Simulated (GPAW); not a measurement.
P (honeycomb multilayer), treated twice.

The cell holds 4 atoms: 4 P. Cell: a = 3.220 Å, b = 3.220 Å, c = 16.800 Å, α = 90.0°, β = 90.0°, γ = 120.0°. Vacuum lies along c.

```xyz
4
Lattice="3.2202 0.0000 0.0000 -1.6101 2.7888 0.0000 0.0000 0.0000 16.8000" Properties=species:S:1:pos:R:3
P     0.0000    1.8592    6.4000
P     1.6101    0.9296    5.1579
P     1.6101    0.9296   11.6421
P     0.0000    1.8592   10.4000
```

The structure was relaxed with LDA. The runs that relaxed it are not among those shown.

The first (GPAW, one-shot HSE06 on LDA, PAW, 12×12×1 mesh, static) moved the gap on the mesh from 1.45 eV to 2.36 eV.

Q: What gap does the second give (GPAW, G0W0 on LDA, PAW, 12×12×1 mesh, 113 bands, screening to 48 eV, full frequency, Hilbert transform)?

2.53 eV, that is +0.18 eV from the first. The hybrid holds a fixed share of exchange, while G0W0 computes the screening of this system.

These stock PAW sets were not made for GW.

In the G0W0 run levels were corrected at 3 k points alone, so a gap called «on the mesh» is the least over those, and an edge elsewhere would be missed.

Measured cost of this study's runs, whether or not they are used above (GPAW, P, 4 atoms, k-mesh 12×12×1, cutoff 450 eV), all on 12 MPI ranks of Arm Neoverse V2, shared host:

| run | level | bands | screening cutoff | frequencies | wall time |
| --- | --- | --- | --- | --- | --- |
| SCF | LDA | – | – | – | 3.9 s |
| states at fixed density | LDA | 255 | – | – | 57 s |
| G0W0 | LDA | 113 | 48 eV | full frequency | 81 s |
| hybrid levels | HSE06 on LDA | – | – | – | 3 s |

Each time is that of one step. Some steps read the files of earlier runs, which need not all be listed here.

[Paths, hosts, dates, memory and timing lines, banners, echoed tables and standing remarks are left out of the program output.]

[Logs are printed without paths, hosts, clocks, repeated set-up lines and the standing remarks that a program may print on its own settings, such as how far it seeks lower states.]

[Runs of the session that timed out or met a known fault of the program may be left out.]

[Hosts, paths, dates, database ids (printed as entryN), source tags and the programs' standing remarks are cut or masked in the printed files.]
